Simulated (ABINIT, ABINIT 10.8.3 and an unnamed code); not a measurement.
# Excitons of AgCl (Fm-3m) on ever denser meshes

Aim: follow the lowest exciton of AgCl (Fm-3m) as the mesh is refined.

Main program and level: ABINIT 10.8.3 and the unnamed code; PBE and many-body steps on it, plane waves.

Report form: the programs' logs are mostly left out.

## (1) The starting structure

The structure is cubic, space group Fm-3m (No. 225). Conventional cell: a = 5.545 Å, b = 5.545 Å, c = 5.545 Å, α = 90.00°, β = 90.00°, γ = 90.00°. Nearest to Ag lie 6 Cl at 2.77 Å. Nearest to Cl lie 6 Ag at 2.77 Å. Farther neighbours and most contacts between anions are not listed.

The cell and positions are those that the Materials Project relaxed with its own functionals (PBE, PBE+U or r2SCAN), kept fixed.

## (2) Empty states on the mesh, 4×4×4 mesh, 103 bands

This step: ABINIT 10.8.3; DFT, PBE, plane waves, norm-conserving pseudopotentials.

The sums over transitions need many empty states on a uniform mesh; this step solves for them.

The input, run.abi:

```
acell 3*1.0 Angstrom
rprim 
  0.000000000000 2.772662996800 2.772662996800
  2.772662996800 0.000000000000 2.772662996800
  2.772662996800 2.772662996800 0.000000000000
ntypat 2
znucl 47 17
natom 2
typat 1 2
xred 
  0.000000000000 0.000000000000 0.000000000000
  0.500000000000 0.500000000000 0.500000000000
pp_dirpath "pseudos"
pseudos "Ag.upf, Cl.upf"
ecut 37
ngkpt 4 4 4
nshiftk 1
shiftk 0 0 0
kptopt 1
chksymbreak 0
irdden 1
istwfk *1
nband 103
prtvol 0
optdriver 6
gwr_task "HDIAGO"
paral_kgb 0
occopt 1
indata_prefix "in"
outdata_prefix "out"
tmpdata_prefix "tmp"
```

Command:

```
$ OMP_NUM_THREADS=1 mpirun -n 8 abinit run.abi > log
```

The job ended (8 MPI ranks of Arm Neoverse N1, shared host).

This step gave:

| Property | Result |
| --- | --- |
| gap | 0.9128 eV |
| k of the valence top | 0.5, 0, 0 |
| k of the conduction bottom | 0, 0, 0 |
| least direct gap | 3.230 eV |
| k points computed | 8 |
| lowest point of the top converged band, above the valence top | 80.6275 eV |

On this mesh the gap is 0.913 eV.

The density comes from a self-consistent run that is not shown.

## (3) Screening, 4×4×4 mesh, 95 bands, screening to 149.7 eV

The RPA dielectric matrix is built and inverted for each q.

This step: RPA screening on PBE, plane waves, norm-conserving pseudopotentials.

Edit run.abi of step 2 so:

```diff
@@ -20,10 +20,11 @@
 chksymbreak 0
-irdden 1
 istwfk *1
-nband 103
-prtvol 0
-optdriver 6
-gwr_task "HDIAGO"
-paral_kgb 0
 occopt 1
+irdwfk 1
+optdriver 3
+nband 95
+ecuteps 5.5
+inclvkb 2
+awtr 1
+symchi 1
 indata_prefix "in"
```

Numbers from this step:

```
ε∞ with local fields, on this mesh, along the program's q direction : 5.284
the same without local fields                                       : 5.736
plasma frequency                                                    : 29.00 eV
plane waves in the screening matrix                                 : 169
```

Local fields lower ε∞ by 8 %. On a Γ-centred mesh this coarse the value itself is usually too large, while a short band sum pulls it down.

## (4) Self-energy, 4×4×4 mesh, 95 bands, screening to 149.7 eV

The self-energy is evaluated for the states that the input lists, and the levels follow from it, in one-shot runs by the linearised quasiparticle equation.

This step: G0W0 on PBE, plane waves, norm-conserving pseudopotentials.

Edit run.abi of step 3 so:

```diff
@@ -23,8 +23,17 @@
 irdwfk 1
-optdriver 3
+optdriver 4
 nband 95
+gwcalctyp 0
+ecutsigx 37
+symsigma 1
+nkptgw 2
+kptgw 
+  0.5000000000 0.0000000000 0.0000000000
+  0.0000000000 0.0000000000 0.0000000000
+bdgw 
+  12 15
+  11 17
 ecuteps 5.5
-inclvkb 2
-awtr 1
-symchi 1
+irdscr 1
+ppmodel 1
 indata_prefix "in"
```

Numbers from this step:

```
G0W0 gap on the points computed              : 2.101 eV
starting gap on the mesh                     : 0.9128 eV
k of the valence top                         : 0.5, 0, 0
k of the conduction bottom                   : 0, 0, 0
least direct G0W0 gap on the computed points : 4.645 eV
```

The gap on the mesh goes from 0.91 eV to 2.10 eV, a correction of +1.19 eV.

The gap opens by 1.188 eV; the next steps shift the empty bands rigidly by 1.188 eV. The least direct G0W0 gap is 4.645 eV, so this shift leaves the direct transitions −0.23 eV off.

## (5) Excitons

Optical absorption needs the electron-hole interaction, solved here in a basis of vertical transitions on the mesh.

This step: Bethe-Salpeter equation on PBE with a scissors shift, plane waves, norm-conserving pseudopotentials.

Edit run.abi of step 4 so:

```diff
@@ -23,17 +23,17 @@
 irdwfk 1
-optdriver 4
-nband 95
-gwcalctyp 0
-ecutsigx 37
-symsigma 1
-nkptgw 2
-kptgw 
-  0.5000000000 0.0000000000 0.0000000000
-  0.0000000000 0.0000000000 0.0000000000
-bdgw 
-  12 15
-  11 17
-ecuteps 5.5
+optdriver 99
+bs_calctype 1
+mbpt_sciss 1.188 eV
+bs_loband 6
+nband 15
+bs_exchange_term 1
+bs_coulomb_term 11
+bs_coupling 0
+bs_algorithm 1
+bs_freq_mesh 0 10 0.1 eV
+zcut 0.15 eV
+ecuteps 4
+ecutwfn 18.5
+inclvkb 2
 irdscr 1
-ppmodel 1
 indata_prefix "in"
```

Hardware: 8 MPI ranks.

Numbers from this step:

- direct gap of the transition levels: 4.418 eV
- transitions in the window: 1024
- first strong exciton (over a fiftieth of the strongest listed): 3.862 eV
- lowest state: 3.862 eV
- binding of the lowest state below the direct gap: 0.5555 eV
- Coulomb term of one mesh cell: 0.5539 eV

The binding is 1.0 times the screened Coulomb term of one mesh cell (0.55 eV), so it is not shown settled.

The lowest state lies at 3.862 eV, 0.556 eV under the direct gap.

Lines within 3 meV are set at the lowest of them, and the highest group, which the list may cut short, is left out. Exciton lines, with heights relative to the strongest:

```
position (eV)  lines merged  oscillator strength, relative
        3.862             3                            100
        3.881             2                            0.3
        3.975             3                            0.1
        4.272             2                            0.1
        4.325             1                             45
        4.329             2                             87
        4.394             1                            0.0
```

The ε₂ has structure finer than the step of the table below, so its rows give means over 0.5 eV, whole bins alone (the curve runs from 0 to 10 eV). Peaks (eV: height): BSE 3.90: 7.89, 4.30: 10.2, 5.60: 13.7, 6.70: 5.23, 9.00: 3.27; no electron-hole interaction 4.90: 8.89, 6.20: 14.2, 7.20: 5.85, 9.60: 4.06; Kohn-Sham, no shift 3.70: 8.60, 5.00: 14.4, 6.10: 5.83, 8.40: 4.04.

Mean over the three Cartesian directions of q; broadening 0.15 eV; transition window only. Limits: finite bands, cutoff and mesh; d shell near the gap, gap tends to lie low; no spin-orbit coupling; coarse k mesh; exciton not shown settled in the k mesh. Table of ε₂ by photon energy; means over each step:

```
photon energy (eV)     BSE  no electron-hole interaction  Kohn-Sham, no shift
               0.5  0.0184                        0.0111               0.0234
               1.0  0.0397                        0.0233               0.0515
               1.5  0.0683                        0.0383               0.0923
               2.0   0.113                        0.0586                0.167
               2.5   0.198                        0.0894                0.369
               3.0   0.427                         0.144                 1.89
               3.5    2.02                         0.271                 4.82
               4.0    6.52                         0.906                 4.89
               4.5    5.96                          3.46                 3.45
               5.0    3.34                          5.98                 9.82
               5.5    8.83                          3.49                 3.75
               6.0    4.41                          7.94                 4.39
               6.5    3.39                          6.06                 3.26
               7.0    3.23                          3.58                 1.31
               7.5    1.34                          3.98                 2.11
               8.0    1.30                          2.03                 3.23
               8.5    2.89                          1.38                 3.67
               9.0    3.08                          3.10                 1.68
               9.5    1.71                          3.61                0.918
```

## (6) Triplet (no exchange term)

Edit run.abi of step 5 so:

```diff
@@ -28,3 +28,3 @@
 nband 15
-bs_exchange_term 1
+bs_exchange_term 0
 bs_coulomb_term 11
@@ -32,3 +32,3 @@
 bs_algorithm 1
-bs_freq_mesh 0 10 0.1 eV
+bs_freq_mesh 0 8 0.05 eV
 zcut 0.15 eV
```

Hardware: 8 MPI ranks.

The lowest triplet lies at 3.786 eV; without spin-orbit coupling triplets are dark, so no spectrum is read.

## (7) Beyond Tamm-Dancoff

Edit run.abi of step 6 so:

```diff
@@ -28,5 +28,5 @@
 nband 15
-bs_exchange_term 0
+bs_exchange_term 1
 bs_coulomb_term 11
-bs_coupling 0
+bs_coupling 1
 bs_algorithm 1
```

Numbers from this step:

```
direct gap of the transition levels              : 4.418 eV
transitions in the window                        : 1024
lowest state                                     : 3.86 eV
binding of the lowest state below the direct gap : 0.5579 eV
Coulomb term of one mesh cell                    : 0.5539 eV
```

The binding is 1.0 times the screened Coulomb term of one mesh cell (0.55 eV), so it is not shown settled.

The lowest state lies at 3.860 eV, 0.558 eV under the direct gap.

The ε₂ has structure finer than the step of the table below, so its rows give means over 0.2 eV, whole bins alone (the curve runs from 0 to 7.95 eV). Peaks (eV: height): BSE 3.85: 8.04, 4.35: 10.2, 5.60: 13.5, 6.70: 5.16; no electron-hole interaction 4.95: 9.03, 6.20: 14.2, 7.25: 6.18; Kohn-Sham, no shift 3.75: 9.15, 5.00: 14.4, 6.05: 6.18, 7.75: 3.40.

Mean over the three Cartesian directions of q; broadening 0.15 eV; transition window only. Limits: finite bands, cutoff and mesh; d shell near the gap, gap tends to lie low; no spin-orbit coupling; coarse k mesh; exciton not shown settled in the k mesh. Table of ε₂ by photon energy; means over each step:

```
photon energy (eV)      BSE  no electron-hole interaction  Kohn-Sham, no shift
               0.2  0.00711                       0.00435              0.00904
               0.4   0.0144                       0.00878               0.0183
               0.6   0.0220                        0.0133               0.0282
               0.8   0.0302                        0.0181               0.0390
               1.0   0.0392                        0.0232               0.0510
               1.2   0.0492                        0.0287               0.0649
               1.4   0.0607                        0.0348               0.0815
               1.6   0.0743                        0.0416                0.102
               1.8   0.0906                        0.0493                0.128
               2.0    0.111                        0.0581                0.163
               2.2    0.137                        0.0686                0.213
               2.4    0.171                        0.0812                0.289
               2.6    0.219                        0.0966                0.422
               2.8    0.289                         0.116                0.706
               3.0    0.401                         0.142                 1.56
               3.2    0.605                         0.176                 3.62
               3.4     1.05                         0.227                 3.27
               3.6     2.41                         0.305                 5.60
               3.8     6.52                         0.442                 7.60
               4.0     6.01                         0.741                 3.77
               4.2     7.20                          1.66                 4.14
               4.4     8.23                          3.70                 3.09
               4.6     3.67                          3.27                 3.05
               4.8     3.67                          5.92                 7.10
               5.0     3.25                          7.38                 13.1
               5.2     2.99                          3.70                 7.22
               5.4     6.61                          4.17                 4.40
               5.6     12.4                          3.01                 2.81
               5.8     7.04                          3.14                 2.88
               6.0     3.76                          7.57                 5.33
               6.2     2.67                          13.0                 4.36
               6.4     2.38                          6.90                 3.35
               6.6     4.25                          4.32                 3.29
               6.8     4.08                          2.74                 1.90
               7.0     3.24                          2.98                 1.15
               7.2     2.28                          5.44                 1.01
               7.4     1.57                          4.22                 1.44
               7.6    0.978                          3.37                 2.75
               7.8    0.852                          3.24                 3.25
```

## (8) Dielectric constant by perturbation theory

This step: unnamed code; DFT, PBE, linear response to an electric field, plane waves, PAW; PAW set soft_1.

ε∞ sets how strongly the crystal screens. Perturbation theory gives it with local fields and without a sum over empty bands.

The input, input.yaml:

```yaml
crystal:
  lattice:
    - [0.0, 2.7726629968, 2.7726629968]
    - [2.7726629968, 0.0, 2.7726629968]
    - [2.7726629968, 2.7726629968, 0.0]
  atoms:
    - { symbol: Ag, position: [0.0, 0.0, 0.0] }
    - { symbol: Cl, position: [0.5, 0.5, 0.5] }
kpoints:
  mp_grid: { grid: [6, 6, 6] }
hamiltonian:
  xc: pbe
  pseudopotentials: { kind: paw, paw: { folder: soft_1 } }
scf:
  occupations: { method: fixed }
dielectric: {}
```

Command:

```
$ dft run input.yaml --threads 8 --pin off --max-ram 14745MiB --backend cpu --events-out ev --progress --plain --runs-dir out
```

Elapsed: 8.4 s, on 8 threads; peak memory 0.37 GiB.

The field response gives a mean ε∞ of 5.10, which the model screening below takes as its input.

## (9) Model screening

This step: ABINIT 10.8.3; Bethe-Salpeter equation on PBE with a scissors shift, plane waves, norm-conserving pseudopotentials.

Edit run.abi of step 7 so:

```diff
@@ -29,6 +29,6 @@
 bs_exchange_term 1
-bs_coulomb_term 11
-bs_coupling 1
-bs_algorithm 1
-bs_freq_mesh 0 8 0.05 eV
+bs_coulomb_term 21
+bs_coupling 0
+bs_algorithm 2
+bs_freq_mesh 0 10 0.1 eV
 zcut 0.15 eV
@@ -37,3 +37,6 @@
 inclvkb 2
-irdscr 1
+mdf_epsinf 5.1
+irdden 1
+bs_haydock_niter 300
+bs_haydock_tol -0.02 0
 indata_prefix "in"
```

Command:

```
$ OMP_NUM_THREADS=1 mpirun -n 8 abinit run.abi > log
```

Numbers from this step:

```yaml
direct_gap_of_the_transition_levels: 4.418 eV
transitions_in_the_window: 1024
coulomb_term_of_one_mesh_cell: 0.5741 eV
```

## (10) Empty states on the mesh, 6×6×6 mesh, 27 bands

This step: DFT, PBE, plane waves, norm-conserving pseudopotentials.

The input, run.abi:

```
acell 3*1.0 Angstrom
rprim 
  0.000000000000 2.772662996800 2.772662996800
  2.772662996800 0.000000000000 2.772662996800
  2.772662996800 2.772662996800 0.000000000000
ntypat 2
znucl 47 17
natom 2
typat 1 2
xred 
  0.000000000000 0.000000000000 0.000000000000
  0.500000000000 0.500000000000 0.500000000000
pp_dirpath "pseudos"
pseudos "Ag.upf, Cl.upf"
ecut 37
ngkpt 6 6 6
nshiftk 1
shiftk 0.11 0.21 0.31
kptopt 3
chksymbreak 0
iscf -2
irdden 1
istwfk *1
nband 27
nbdbuf 4
tolwfr 1e-09
nstep 60
prtvol 0
indata_prefix "in"
outdata_prefix "out"
tmpdata_prefix "tmp"
```

Hardware: 8 MPI ranks.

Numbers from this step:

| Property | Result |
| --- | --- |
| gap | 1.031 eV |
| k of the valence top | -0.4817, -0.465, -0.4483 |
| k of the conduction bottom | 0.0183, 0.035, 0.0517 |
| least direct gap | 3.042 eV |
| k points computed | 216 |
| lowest point of the top converged band, above the valence top | 14.39 eV |

On this mesh the gap is 1.031 eV.

## (11) Denser, shifted k mesh (6×6×6)

This step: Bethe-Salpeter equation on PBE with a scissors shift, plane waves, norm-conserving pseudopotentials.

Edit run.abi of step 10 so:

```diff
@@ -20,10 +20,23 @@
 chksymbreak 0
-iscf -2
+istwfk *1
+occopt 1
+irdwfk 1
+optdriver 99
+bs_calctype 1
+mbpt_sciss 1.188 eV
+bs_loband 6
+nband 15
+bs_exchange_term 1
+bs_coulomb_term 21
+bs_coupling 0
+bs_algorithm 2
+bs_freq_mesh 0 10 0.1 eV
+zcut 0.15 eV
+ecuteps 3
+ecutwfn 18.5
+inclvkb 2
+mdf_epsinf 5.1
 irdden 1
-istwfk *1
-nband 27
-nbdbuf 4
-tolwfr 1e-09
-nstep 60
-prtvol 0
+bs_haydock_niter 300
+bs_haydock_tol -0.02 0
 indata_prefix "in"
```

Numbers from this step:

* direct gap of the transition levels: 4.230 eV
* transitions in the window: 3456
* Coulomb term of one mesh cell: 0.3827 eV

Mean over the three Cartesian directions of q; broadening 0.15 eV; transition window only. Limits: finite bands, cutoff and mesh; d shell near the gap, gap tends to lie low; no spin-orbit coupling; exciton not shown settled in the k mesh. ε₂ against photon energy; read off at these points:

```
photon energy (eV)      BSE  no electron-hole interaction  Kohn-Sham, no shift
             0.000        0                             0                    0
             0.250  0.00747                       0.00457              0.00920
             0.500   0.0152                       0.00923               0.0188
             0.750   0.0235                        0.0141               0.0292
             1.000   0.0325                        0.0193               0.0409
             1.250   0.0429                        0.0251               0.0548
             1.500   0.0550                        0.0315                0.072
             1.750   0.0698                        0.0389               0.0947
             2.000   0.0883                        0.0475                0.126
             2.250    0.113                        0.0581                0.175
             2.500    0.147                        0.0712                0.260
             2.750    0.198                        0.0884                0.466
             3.000    0.280                         0.112                 1.19
             3.250    0.442                         0.146                 2.44
             3.500    0.833                         0.199                 2.82
             3.750     2.51                         0.303                 3.02
             4.000     5.37                         0.560                 3.36
             4.250     4.70                          1.57                 4.07
             4.500     4.25                          2.58                 5.36
             4.750     4.79                          3.00                 7.20
             4.800     4.96                          3.15                 7.28
             5.000     5.56                          2.95                 6.73
             5.250     8.02                          3.49                 5.75
             5.400     8.86                          3.87                 4.36
             5.500     7.75                          4.37                 3.98
             5.750     5.49                          5.98                 3.71
             6.000     4.29                          7.28                 3.67
             6.250     3.38                          6.67                 3.59
             6.500     3.26                          5.15                 3.56
             6.750     3.16                          3.90                 3.48
             7.000     3.17                          3.76                 3.12
             7.250     3.18                          3.60                 3.15
             7.500     2.88                          3.62                 3.39
             7.750     2.51                          3.54                 3.41
             8.000     2.60                          3.48                 2.93
             8.250     2.73                          3.04                 2.85
             8.500     2.67                          3.29                 3.07
             8.750     2.26                          3.43                 2.58
             9.000     2.14                          3.36                 2.03
             9.250     2.16                          2.84                 1.45
             9.500     1.62                          2.92                 1.22
             9.750     1.30                          2.96                 1.36
            10.000    0.957                          2.46                 1.40
```

(Part 1 of 2 ends here.)

[Paths, hosts, dates, memory and timing lines, banners, echoed tables and standing remarks are left out of the program output.]

[Logs are printed without paths, hosts, clocks, repeated set-up lines and the standing remarks that a program may print on its own settings, such as how far it seeks lower states.]

[Runs of the session that timed out or met a known fault of the program may be left out.]

[Hosts, paths, dates, database ids (printed as entryN), source tags and the programs' standing remarks are cut or masked in the printed files.]

[G0W0 gaps are taken among the corrected bands and points alone; a level outside them can change the order at an edge.]

[Where the unnamed code stands beside ABINIT at settings called matched, ABINIT's density can come from a denser mesh and the files from another edition; pairs whose starting gaps differed by over 0.03 eV were left out, so agreement reads better than it is.]
